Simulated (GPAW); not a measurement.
```
STM contrast on TiGe2N4 monolayer
1.0
     3.02213    0.00000    0.00000
    -1.51106    2.61724    0.00000
     0.00000    0.00000   25.40670
N Ge Ti
4 2 1
Direct
  0.00000 0.00000 0.35424
  0.33333 0.66667 0.45448
  0.33333 0.66667 0.54552
  0.00000 0.00000 0.64576
  0.33333 0.66667 0.37999
  0.33333 0.66667 0.62001
  0.00000 0.00000 0.50000
# method: GPAW, PAW setups; slab in vacuum (and 1 further level or step)
# program: GPAW 26.7.0
# settings of one run: mode pw, cutoff 500 eV, PBE, k mesh (12, 12), fermi-dirac smearing, smearing width 0.05 eV, nbands 200, dipole on, probe 6.8 Å, height 3.5 Å, vac 9 Å, STM (-0.5, 0.5) V
# cost: 2 runs, 15 min in all on 1 thread of Intel Xeon Platinum 8488C (Sapphire Rapids), shared host (the runs of this entry)
# notes: The layer’s cell and atoms come from the relaxation; spin-orbit coupling and temperature are left out.
# work function, both faces (Fermi level placed in the gap by the smearing): 6.38 eV
# ionisation energy from the upper face (highest filled level on the mesh): 7.03 eV
# electron affinity from the upper face (lowest empty Kohn-Sham level on the mesh): 5.68 eV
# dipole along the normal: 0.0014 e Å, near the numerical noise
```

[Logs are printed without paths, hosts, clocks, repeated set-up lines and the standing remarks that a program may print on its own settings, such as how far it seeks lower states.]

[Hosts, paths, dates, database ids (printed as entryN), source tags and the programs' standing remarks are cut or masked in the printed files.]
